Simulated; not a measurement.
# KZnF3 (001), ZnF2 faces on Ag(100): work function and capacitance, part 2 of 5

How does KZnF3 (001), ZnF2 faces on Ag(100) act as a gate dielectric or work-function layer?

Plane-wave DFT, LDA, built-in PAW.

So far, work function, upper face (eV): step 2 (the bare metal) 4.61.

### Step 3. Film on the metal, relaxed, 16 atoms, units 1

System of this step: 1 unit of KZnF3 (001), ZnF2 faces on Ag(100). The cell holds 16 atoms: 8 Ag, 2 Zn, 5 F and 1 K. Cell: a = 4.050 Å, b = 4.050 Å, c = 31.037 Å, α = 90.0°, β = 90.0°, γ = 90.0°. Regions: metal, 8 atoms (8 Ag); film, 8 atoms (2 Zn, 5 F and 1 K). Vacuum lies along c.

The structure is relaxed first, because levels and dipoles at a surface follow the positions of the outer atoms.

Contents of input.yaml:

```yaml
crystal:
  lattice:
    - [4.05, 0.0, 0.0]
    - [0.0, 4.05, 0.0]
    - [0.0, 0.0, 31.0369263866]
  atoms:
    - { symbol: Ag, position: [0.0, 0.5, 0.2899771675] }
    - { symbol: Ag, position: [0.5, 0.0, 0.2899771675] }
    - { symbol: Ag, position: [0.0, 0.0, 0.3563865181] }
    - { symbol: Ag, position: [0.5, 0.5, 0.3563865181] }
    - { symbol: Ag, position: [0.0, 0.5, 0.4227958688] }
    - { symbol: Ag, position: [0.5, 0.0, 0.4227958688] }
    - { symbol: Ag, position: [0.0, 0.0, 0.4892052195] }
    - { symbol: Ag, position: [0.5, 0.5, 0.4892052195] }
    - { symbol: Zn, position: [0.0, 0.0, 0.5795331072] }
    - { symbol: F, position: [0.5, 0.0, 0.5795331072] }
    - { symbol: F, position: [0.0, 0.5, 0.5795331072] }
    - { symbol: K, position: [0.5, 0.5, 0.6447779699] }
    - { symbol: F, position: [0.0, 0.0, 0.6447779699] }
    - { symbol: Zn, position: [0.0, 0.0, 0.7100228325] }
    - { symbol: F, position: [0.5, 0.0, 0.7100228325] }
    - { symbol: F, position: [0.0, 0.5, 0.7100228325] }
kpoints:
  mp_grid: { grid: [8, 8, 1] }
hamiltonian:
  xc: lda
scf:
  occupations: { method: fermi_dirac, width: 0.1 }
  convergence: { dr2_threshold: 1.0e-09 }
efield:
  axis: 3
  dipole_correction: true
  ramp_position: 0.97
  ramp_width: 0.06
relax:
  f_tol: 0.01
  max_steps: 90
  constraints: [{ sites: [0, 1, 2, 3] }]
output:
  write_potential: true
  write_density: true
  volumetric_format: npy
```

Launch:

```console
$ dft run input.yaml --threads 4 --pin off --max-ram 12288MiB --backend cpu --events-out ev --progress --plain --runs-dir out
```

Numbers of over 12 decimals in the logs are rounded to 6 here.

Log:

```text
[...]
Crystal: 16 atoms, lattice volume = 509.083 Å³
Basis set: ecut = 420 eV, 9951 PW (Γ)
Bands: 132, of which v1, the nominal top of the filled ones, is band 110 counted from 1 (109 counted from 0)
Symmetry: 8 space group operations
[...]
k-points: 15 of 64
[...]
SCF iter   1: F=—  HF=-71624.973341 eV  |F-HF|=—  |Δ(HF+E_count)|=         —  Δρ=1.21e-2  dr2=7.73e-1  ethr=1.77e-3  p=-0.040 e·Å  D=-1.41e-2 V/Å  ΔV_dip=0.44 eV  dr2_dipole=8.83e-2  V_vac-E_F(+/−)=4.98/4.54 eV  ⟨swp⟩=6.9  Hψ=8253  notcnv=0  defer=110
[...]
SCF iter  12: F=-71624.804740 eV  HF=-71624.804740 eV  |F-HF|=1.89e-10  |Δ(HF+E_count)|=  4.37e-10  Δρ=1.26e-7  dr2=7.49e-11  ethr=1.00e-12  p=-0.022 e·Å  D=-7.74e-3 V/Å  ΔV_dip=0.24 eV  dr2_dipole=2.94e-12  V_vac-E_F(+/−)=4.93/4.69 eV  ⟨swp⟩=7.3  Hψ=10771  notcnv=0
SCF 1 converged in 12 iterations: F = -71624.804740 eV  dr2 = 7.49e-11
[...]
relax step   1: F+E_penalty+E_count = -71624.80473961 eV  Δ(F+E_penalty+E_count) = +0.000e0 eV  max|allowed force component| = 8.055e-1 eV/Å  Δτ_max = 0.0000 Å  (12 SCF iters, accepted)
[...]
SCF iter  11: F=-71624.921178 eV  HF=-71624.921178 eV  |F-HF|=3.06e-10  |Δ(HF+E_count)|=   4.47e-9  Δρ=2.91e-7  dr2=2.66e-10  ethr=1.00e-12  p=-0.017 e·Å  D=-6.10e-3 V/Å  ΔV_dip=0.19 eV  dr2_dipole=2.73e-11  V_vac-E_F(+/−)=4.88/4.69 eV  ⟨swp⟩=7.7  Hψ=10797  notcnv=0
SCF 2 converged in 11 iterations: F = -71624.921178 eV  dr2 = 2.66e-10
relax step   2: F+E_penalty+E_count = -71624.92117849 eV  Δ(F+E_penalty+E_count) = -1.164e-1 eV  max|allowed force component| = 5.487e-1 eV/Å  Δτ_max = 0.1941 Å  (11 SCF iters, accepted)
SCF iter   1: F=—  HF=-71625.050818 eV  |F-HF|=—  |Δ(HF+E_count)|=         —  Δρ=1.11e-2  dr2=2.28e-1  ethr=1.19e-3  p=-0.017 e·Å  D=-6.10e-3 V/Å  ΔV_dip=0.19 eV  dr2_dipole=9.55e-4  V_vac-E_F(+/−)=4.89/4.70 eV  ⟨swp⟩=6.1  Hψ=6237  notcnv=0  defer=156
[...]
SCF iter  11: F=-71624.994616 eV  HF=-71624.994616 eV  |F-HF|=8.00e-10  |Δ(HF+E_count)|=   2.30e-9  Δρ=2.02e-7  dr2=2.25e-10  ethr=1.00e-12  p=-0.044 e·Å  D=-1.55e-2 V/Å  ΔV_dip=0.48 eV  dr2_dipole=5.14e-11  V_vac-E_F(+/−)=5.18/4.70 eV  ⟨swp⟩=8.0  Hψ=10751  notcnv=0
SCF 3 converged in 11 iterations: F = -71624.994616 eV  dr2 = 2.25e-10
relax step   3: F+E_penalty+E_count = -71624.99461558 eV  Δ(F+E_penalty+E_count) = -7.344e-2 eV  max|allowed force component| = 1.634e-1 eV/Å  Δτ_max = 0.1943 Å  (11 SCF iters, accepted)
[...]
relax step   4: F+E_penalty+E_count = -71625.03086626 eV  Δ(F+E_penalty+E_count) = -3.625e-2 eV  max|allowed force component| = 1.224e-1 eV/Å  Δτ_max = 0.1741 Å  (11 SCF iters, accepted)
[...]
relax step   5: F+E_penalty+E_count = -71625.04383987 eV  Δ(F+E_penalty+E_count) = -1.297e-2 eV  max|allowed force component| = 1.651e-1 eV/Å  Δτ_max = 0.1950 Å  (11 SCF iters, accepted)
[...]
relax step   6: F+E_penalty+E_count = -71625.04769015 eV  Δ(F+E_penalty+E_count) = -3.850e-3 eV  max|allowed force component| = 5.007e-2 eV/Å  Δτ_max = 0.0291 Å  (9 SCF iters, accepted)
SCF iter   1: F=—  HF=-71625.048140 eV  |F-HF|=—  |Δ(HF+E_count)|=         —  Δρ=9.72e-4  dr2=2.11e-3  ethr=8.34e-6  p=-0.017 e·Å  D=-6.21e-3 V/Å  ΔV_dip=0.19 eV  dr2_dipole=1.10e-5  V_vac-E_F(+/−)=4.89/4.70 eV  ⟨swp⟩=4.0  Hψ=4923  notcnv=0  defer=173
[...]
SCF iter   9: F=-71625.048175 eV  HF=-71625.048175 eV  |F-HF|=3.06e-10  |Δ(HF+E_count)|=   1.63e-9  Δρ=1.85e-7  dr2=1.19e-10  ethr=1.00e-12  p=-0.018 e·Å  D=-6.37e-3 V/Å  ΔV_dip=0.20 eV  dr2_dipole=1.20e-11  V_vac-E_F(+/−)=4.90/4.70 eV  ⟨swp⟩=8.0  Hψ=10775  notcnv=0
SCF 7 converged in 9 iterations: F = -71625.048175 eV  dr2 = 1.19e-10
relax step   7: F+E_penalty+E_count = -71625.04817475 eV  Δ(F+E_penalty+E_count) = -4.846e-4 eV  max|allowed force component| = 4.387e-3 eV/Å  Δτ_max = 0.0159 Å  (9 SCF iters, accepted)
NSCF: frozen V_eff on 15 k-points
[...]
SCF converged after 9 iterations
Free energy (F): -71625.048175 eV
[...]
Internal energy: -71624.959024 eV  (E = F + TS)
E sigma→0 (E₀):  -71625.003600 eV
Entropy (-TS):   -0.089150 eV (-5.572 meV/atom)
Fermi energy:    3.162443 eV
Dipole field:    D = -0.006377 V/Å  (p = -0.017941 e·Å, saw-weighted, corrected)
Work function:   Φ+ = 4.8959 eV   Φ− = 4.6980 eV
[...]
--- Forces (eV/Å), atoms counted from 1 ---
  atom   1  Ag    -0.00000000     0.00000000     0.47916846
  atom   2  Ag    -0.00000000     0.00000000     0.47916846
  atom   3  Ag     0.00000000     0.00000000    -0.48788092
  atom   4  Ag     0.00000000     0.00000000    -0.46383786
  atom   5  Ag    -0.00000000     0.00000000    -0.00438716
  atom   6  Ag     0.00000000     0.00000000    -0.00438716
  atom   7  Ag     0.00000000     0.00000000     0.00379648
  atom   8  Ag     0.00000000     0.00000000     0.00088483
  atom   9  Zn     0.00000000     0.00000000    -0.00188593
  atom  10  F     -0.00000000     0.00000000    -0.00057709
  atom  11  F     -0.00000000     0.00000000    -0.00057709
  atom  12  K      0.00000000     0.00000000    -0.00020044
  atom  13  F      0.00000000     0.00000000     0.00035895
  atom  14  Zn    -0.00000000     0.00000000    -0.00055459
  atom  15  F      0.00000000     0.00000000     0.00100673
  atom  16  F      0.00000000     0.00000000     0.00100673
  max |Σ_I F_I| component: 1.10e-3 eV/Å
--- Band table (eV; the first three rows and the last of 15) ---
  k-point 0: bands = [... 106 lower, 0.6324, 0.6535, 0.8126, 2.8743, 4.1473, 4.5686, 5.4679, 5.4679, ... 18 higher]
  k-point 1: bands = [... 106 lower, 0.5088, 0.6580, 1.0129, 3.1294, 4.4295, 4.4904, 4.8221, 5.8734, ... 18 higher]
  k-point 2: bands = [... 106 lower, 0.3649, 0.4206, 1.6347, 2.7413, 3.7656, 4.4857, 5.2202, 5.5086, ... 18 higher]
  k-point 14: bands = [... 106 lower, 2.5470, 2.7131, 2.7131, 2.7422, 3.3215, 3.3329, 3.3808, 3.3808, ... 18 higher]
--- Relaxed structure (7 steps of the walk, 7 accepted, 0 SCFs on fresh bases) ---
  F+E_penalty+E_count = -71625.04817475 eV   max|allowed force component| = 4.387e-3 eV/Å
  atoms:
    - { symbol: Ag, position: [0.0, 0.5, 0.2899771675] }
    - { symbol: Ag, position: [0.5, 0.0, 0.2899771675] }
    - { symbol: Ag, position: [0.0, 0.0, 0.3563865181] }
    - { symbol: Ag, position: [0.5, 0.5, 0.3563865181] }
    - { symbol: Ag, position: [0, 0.5, 0.419658] }
    - { symbol: Ag, position: [0.5, 0.0, 0.419658] }
    - { symbol: Ag, position: [0, 0.0, 0.479627] }
    - { symbol: Ag, position: [0.5, 0.5, 0.484199] }
    - { symbol: Zn, position: [0, 0.0, 0.562650] }
    - { symbol: F, position: [0.5, 0.0, 0.563200] }
    - { symbol: F, position: [0, 0.5, 0.563200] }
    - { symbol: K, position: [0.5, 0.5, 0.626905] }
    - { symbol: F, position: [0, 0.0, 0.625364] }
    - { symbol: Zn, position: [0, 0.0, 0.687719] }
    - { symbol: F, position: [0.5, 0.0, 0.689516] }
    - { symbol: F, position: [0, 0.5, 0.689516] }
```

It took 4.1 min on 4 threads of Arm Neoverse V1, shared host; peak memory 1.9 GiB.

Step by step:

```
step  energy less that of the first step (eV)  largest force component (eV/Å)
   1                                   0.0000                          0.8055
   2                                  -0.1164                          0.5487
   3                                  -0.1899                          0.1634
   4                                  -0.2261                          0.1224
   5                                  -0.2391                          0.1651
   6                                  -0.2429                          0.0501
   7                                  -0.2434                          0.0044
```

The run keeps the 8 symmetry operations that it works with, so distortions that break them were not tested.

The atoms that moved most (Å):

```csv
atom,dx,dy,dz,length
Zn14,0.000,0.000,-0.692,0.692
F15,0.000,0.000,-0.636,0.636
F16,0.000,0.000,-0.636,0.636
F13,0.000,0.000,-0.603,0.603
K12,0.000,0.000,-0.555,0.555
Zn9,0.000,0.000,-0.524,0.524
F10,0.000,0.000,-0.507,0.507
F11,0.000,0.000,-0.507,0.507
```

This step gave:

```yaml
energy_at_zero_smearing: -71625.0036 eV
work_function_upper_face: 4.896 eV
work_function_lower_face: 4.698 eV
dipole_along_the_normal: -0.01794 e·Å
step_between_the_vacuum_levels: 0.1979 eV
```

Running mean over 2.061 and then 4.05 Å of the planar mean; the ramp of the sawtooth is left out. The electron's electrostatic potential energy less the Fermi level by z:

z (Å), electron's electrostatic potential energy less the Fermi level (eV) and a bar from the least value:
```
      3.5       4.70 #############################
      4.0       4.69 #############################
      4.5       4.68 #############################
      5.0       4.64 #############################
      5.5       4.46 #############################
      6.0       3.95 ############################
      6.5       3.03 #########################
      7.0       1.83 ######################
      7.5       0.56 ###################
      8.0      -0.73 ###############
      8.5      -2.02 ############
      9.0      -3.29 ########
      9.5      -4.48 #####
     10.0      -5.40 ###
     10.5      -5.91 #
     11.0      -6.09 #
     11.5      -6.19 #
     12.0      -6.31 
     12.5      -6.41 
     13.0      -6.42 
     13.5      -6.27 
     14.0      -5.80 ##
     14.5      -5.16 ###
     15.0      -4.63 #####
     15.5      -4.19 ######
     16.0      -3.75 #######
     16.5      -3.33 ########
     17.0      -2.90 #########
     17.5      -2.55 ##########
     18.0      -2.48 ##########
     18.5      -2.69 ##########
     19.0      -2.88 #########
     19.5      -2.90 #########
     20.0      -2.77 ##########
     20.5      -2.33 ###########
     21.0      -1.59 #############
     21.5      -0.75 ###############
     22.0       0.14 #################
     22.5       1.12 ####################
     23.0       2.15 #######################
     23.5       3.13 #########################
     24.0       4.02 ############################
     24.5       4.62 #############################
     25.0       4.85 ##############################
     25.5       4.89 ##############################
     26.0       4.89 ##############################
     26.5       4.90 ##############################
     27.0       4.90 ##############################
     27.5       4.90 ##############################
```

The relaxation took 7 steps and lowered the energy by 0.24 eV; the largest force on the free atoms ends at 0.0044 eV/Å.

The work function is now 4.90 eV, +0.28 eV from the bare metal.

### Step 4. Atoms held, 16 atoms, units 1, field 0.1 V/Å

A sawtooth potential applies the field, turning back in the middle of the vacuum. With the dipole correction the typed value is the field outside the slab. The induced dipole is small, so the SCF threshold is tight.

Contents of input.yaml:

```yaml
crystal:
  lattice:
    - [4.05, 0.0, 0.0]
    - [0.0, 4.05, 0.0]
    - [0.0, 0.0, 31.0369263866]
  atoms:
    - { symbol: Ag, position: [0.0, 0.5, 0.2899771675] }
    - { symbol: Ag, position: [0.5, 0.0, 0.2899771675] }
    - { symbol: Ag, position: [0.0, 0.0, 0.3563865181] }
    - { symbol: Ag, position: [0.5, 0.5, 0.3563865181] }
    - { symbol: Ag, position: [0.0, 0.5, 0.4196580191] }
    - { symbol: Ag, position: [0.5, 0.0, 0.4196580191] }
    - { symbol: Ag, position: [0.0, 0.0, 0.4796266785] }
    - { symbol: Ag, position: [0.5, 0.5, 0.4841994528] }
    - { symbol: Zn, position: [0.0, 0.0, 0.5626501462] }
    - { symbol: F, position: [0.5, 0.0, 0.5631996272] }
    - { symbol: F, position: [0.0, 0.5, 0.5631996272] }
    - { symbol: K, position: [0.5, 0.5, 0.626905137] }
    - { symbol: F, position: [0.0, 0.0, 0.6253642944] }
    - { symbol: Zn, position: [0.0, 0.0, 0.6877186429] }
    - { symbol: F, position: [0.5, 0.0, 0.6895155109] }
    - { symbol: F, position: [0.0, 0.5, 0.6895155109] }
kpoints:
  mp_grid: { grid: [8, 8, 1] }
hamiltonian:
  xc: lda
scf:
  occupations: { method: fermi_dirac, width: 0.1 }
  convergence: { dr2_threshold: 1.0e-10 }
efield:
  axis: 3
  dipole_correction: true
  ramp_position: 0.9429
  ramp_width: 0.0845
  amplitude: 0.1
output:
  write_potential: true
  write_density: true
  volumetric_format: npy
```

Log:

```text
[...]
Crystal: 16 atoms, lattice volume = 509.083 Å³
Basis set: ecut = 420 eV, 9951 PW (Γ)
Bands: 132, of which v1, the nominal top of the filled ones, is band 110 counted from 1 (109 counted from 0)
Symmetry: 8 space group operations
[...]
k-points: 15 of 64
[...]
SCF iter   1: F=—  HF=-71631.947256 eV  |F-HF|=—  |Δ(HF+E_count)|=         —  Δρ=6.38e-2  dr2=2.52e1  ethr=3.10e-3  p=0.134 e·Å  D=4.76e-2 V/Å  ΔV_dip=-1.48 eV  dr2_dipole=1.39e0  V_vac-E_F(+/−)=5.75/4.45 eV  ⟨swp⟩=6.7  Hψ=8185  notcnv=0  defer=113
[...]
SCF iter  15: F=-71625.052182 eV  HF=-71625.052182 eV  |F-HF|=1.46e-11  |Δ(HF+E_count)|=  3.35e-10  Δρ=5.67e-8  dr2=1.61e-11  ethr=1.00e-12  p=0.098 e·Å  D=3.49e-2 V/Å  ΔV_dip=-1.08 eV  dr2_dipole=5.04e-12  V_vac-E_F(+/−)=5.73/4.04 eV  ⟨swp⟩=16.7  Hψ=8709  notcnv=0
SCF 1 converged in 15 iterations: F = -71625.052182 eV  dr2 = 1.61e-11
[...]
SCF converged after 15 iterations
Free energy (F): -71625.052182 eV
[...]
Internal energy: -71624.963047 eV  (E = F + TS)
E sigma→0 (E₀):  -71625.007615 eV
Entropy (-TS):   -0.089135 eV (-5.571 meV/atom)
Fermi energy:    3.080760 eV
Dipole field:    D = 0.034849 V/Å  (p = 0.098043 e·Å, saw-weighted, corrected)
Work function:   not extracted (applied field tilts the vacuum); planar V_es + V_field profile in the machine report
[...]
--- Band table (eV; the first three rows and the last of 15) ---
  k-point 0: bands = [... 106 lower, 0.5528, 0.5737, 0.7283, 2.7965, 4.1192, 4.6287, 5.3860, 5.3860, ... 18 higher]
  k-point 1: bands = [... 106 lower, 0.4286, 0.5740, 0.9324, 3.0498, 4.3632, 4.4635, 4.8685, 5.7915, ... 18 higher]
  k-point 2: bands = [... 106 lower, 0.2830, 0.3385, 1.5533, 2.6595, 3.6838, 4.4017, 5.2575, 5.5126, ... 18 higher]
  k-point 14: bands = [... 106 lower, 2.4660, 2.6303, 2.6303, 2.6611, 3.2350, 3.2464, 3.3028, 3.3028, ... 18 higher]
```

Wall time 64 s (4 threads); peak memory 2.1 GiB; 4.2 min of CPU time.

In the SCF lines HF is the Harris–Foulkes energy and dr2 the Hartree energy of the density residual, in eV; the loop may stop once dr2 is under the threshold and the program's other checks hold. Hψ counts applications of the Hamiltonian.

Numbers from this step:

```
energy at zero smearing : -71625.0076 eV
dipole along the normal : 0.09804 e·Å
```

The dipole is 0.0980 e·Å.

### Step 5. Single point, 16 atoms, units 1, field -0.1 V/Å

input.yaml: that of step 4 with these lines changed.

```diff
@@ -34,3 +34,3 @@
   ramp_width: 0.0845
-  amplitude: 0.1
+  amplitude: -0.1
 output:
```

Log:

```text
[...]
Crystal: 16 atoms, lattice volume = 509.083 Å³
Basis set: ecut = 420 eV, 9951 PW (Γ)
Bands: 132, of which v1, the nominal top of the filled ones, is band 110 counted from 1 (109 counted from 0)
Symmetry: 8 space group operations
[...]
k-points: 15 of 64
[...]
SCF iter   1: F=—  HF=-71631.913254 eV  |F-HF|=—  |Δ(HF+E_count)|=         —  Δρ=6.36e-2  dr2=2.51e1  ethr=3.10e-3  p=-0.134 e·Å  D=-4.75e-2 V/Å  ΔV_dip=1.47 eV  dr2_dipole=1.34e0  V_vac-E_F(+/−)=4.44/5.76 eV  ⟨swp⟩=6.9  Hψ=8213  notcnv=0  defer=106
[...]
SCF iter  15: F=-71625.055778 eV  HF=-71625.055778 eV  |F-HF|=1.46e-10  |Δ(HF+E_count)|=  7.28e-11  Δρ=5.00e-8  dr2=1.15e-11  ethr=1.00e-12  p=-0.134 e·Å  D=-4.77e-2 V/Å  ΔV_dip=1.48 eV  dr2_dipole=3.01e-12  V_vac-E_F(+/−)=4.00/5.32 eV  ⟨swp⟩=16.5  Hψ=8561  notcnv=0
SCF 1 converged in 15 iterations: F = -71625.055778 eV  dr2 = 1.15e-11
[...]
SCF converged after 15 iterations
Free energy (F): -71625.055778 eV
[...]
Internal energy: -71624.966611 eV  (E = F + TS)
E sigma→0 (E₀):  -71625.011194 eV
Entropy (-TS):   -0.089167 eV (-5.573 meV/atom)
Fermi energy:    3.247172 eV
Dipole field:    D = -0.047702 V/Å  (p = -0.134204 e·Å, saw-weighted, corrected)
Work function:   not extracted (applied field tilts the vacuum); planar V_es + V_field profile in the machine report
[...]
--- Band table (eV; the first three rows and the last of 15) ---
  k-point 0: bands = [... 106 lower, 0.7153, 0.7367, 0.9001, 2.9539, 4.1336, 4.5603, 5.5530, 5.5530, ... 18 higher]
  k-point 1: bands = [... 106 lower, 0.5921, 0.7453, 1.0968, 3.2112, 4.4160, 4.5471, 4.8382, 5.9584, ... 18 higher]
  k-point 2: bands = [... 106 lower, 0.4500, 0.5060, 1.7194, 2.8262, 3.8502, 4.5728, 5.1263, 5.5696, ... 18 higher]
  k-point 14: bands = [... 106 lower, 2.6311, 2.7990, 2.7990, 2.8265, 3.4112, 3.4227, 3.4621, 3.4621, ... 18 higher]
```

Run time: 64 s. Hardware: 4 threads; peak memory 2.1 GiB; 4.2 min of CPU time.

Numbers from this step:

| Quantity | Value |
| --- | --- |
| energy at zero smearing | -71625.0112 eV |
| dipole along the normal | -0.1342 e·Å |

The dipole is -0.134 e·Å.

### Step 6. Response with the atoms held, 16 atoms, units 1

This step: plane-wave DFT, LDA, built-in PAW; a film on a metal in a field, atoms held.

The two fields give this film's response with the atoms held: the electronic part.

This step gave:

```yaml
equivalent_conductor_thickness_p_eps_0ae: 12.81 Å
distance_between_the_outer_atoms: 12.40 Å
vacuum_equivalent_thickness: 1.125 Å
film_thickness: 6.372 Å
```

Local field over the applied field, running mean. From the potentials at -0.1 and 0.1 V/Å; running mean over 2.061 and then 4.05 Å. Table of local field over applied field by z:

| z (Å) | local field over applied field |
| --- | --- |
| 5 | 0.953 |
| 6 | 0.829 |
| 7 | 0.614 |
| 8 | 0.373 |
| 9 | 0.164 |
| 10 | 0.0372 |
| 11 | 0.00449 |
| 12 | 0.00631 |
| 13 | 0.00664 |
| 14 | 0.0264 |
| 15 | 0.0716 |
| 16 | 0.141 |
| 17 | 0.231 |
| 18 | 0.309 |
| 19 | 0.356 |
| 20 | 0.389 |
| 21 | 0.466 |
| 22 | 0.597 |
| 23 | 0.750 |
| 24 | 0.896 |
| 25 | 0.979 |
| 26 | 0.998 |

The induced electron density oscillates, so the rows of the table below give means over windows of 1 Å about each position, cut where the curve ends. Its maxima inside the range that stand out by 2 % of the span (Å: e/Å³ per V/Å): 7.9: 0.00382, 11.1: 1.8e-4, 14.2: 2.5e-4, 16.8: 9.9e-4, 17.7: -7.7e-4, 18.8: 0.00172, 20.8: 0.00242, 21.6: 4.5e-5. Its minima: 9.8: -4.4e-4, 12.2: -1.0e-4, 15.8: -0.00172, 17.4: -0.00111, 18.0: -0.00232, 20.0: -0.00184, 21.3: -1.6e-4, 22.1: -0.00385.

Electrons, planar mean, per unit field. Table of induced electron density by z; means over each step:

z (Å), induced electron density (e/Å³ per V/Å) and a bar from the least value:
```
        5    0.00007 ##############
        6    0.00043 ################
        7    0.00192 ########################
        8    0.00308 ##############################
        9    0.00014 ##############
       10   -0.00022 ############
       11    0.00010 ##############
       12   -0.00004 #############
       13   -0.00002 #############
       14    0.00013 ##############
       15   -0.00029 ############
       16   -0.00118 #######
       17    0.00013 ##############
       18   -0.00139 ######
       19    0.00081 ##################
       20   -0.00079 #########
       21    0.00113 ####################
       22   -0.00256 
       23   -0.00131 #######
       24   -0.00014 #############
       25   -0.00001 ##############
       26    0.00000 ##############
```

By hand: between -0.1 and 0.1 V/Å the dipole changes by 0.2322 e·Å, a slope of 1.161 e·Å²/V. A perfect conductor of thickness t has p = ε₀AEt, so t = 180.95 × 1.161 / 16.402 = 12.81 Å (e/ε₀ = 180.95 V·Å, A in Å²).

From the metal's top layer to the film's top atom it is 6.4 Å, gap included. Seen from far outside, the potential is that of a bare conductor whose surface lies 1.13 Å under the top atom: the vacuum-equivalent thickness, 1.13 Å.

[end of part 2 of 5]

[Logs are printed without paths, hosts, clocks, repeated set-up lines and the standing remarks that a program may print on its own settings, such as how far it seeks lower states.]

[Hosts, paths, dates, database ids (printed as entryN), source tags and the programs' standing remarks are cut or masked in the printed files.]

[Maps of the electrostatic potential energy from the program leave out the sawtooth potential of an applied field or a dipole correction, so their vacuum need not be flat; planar profiles and work functions include it.]
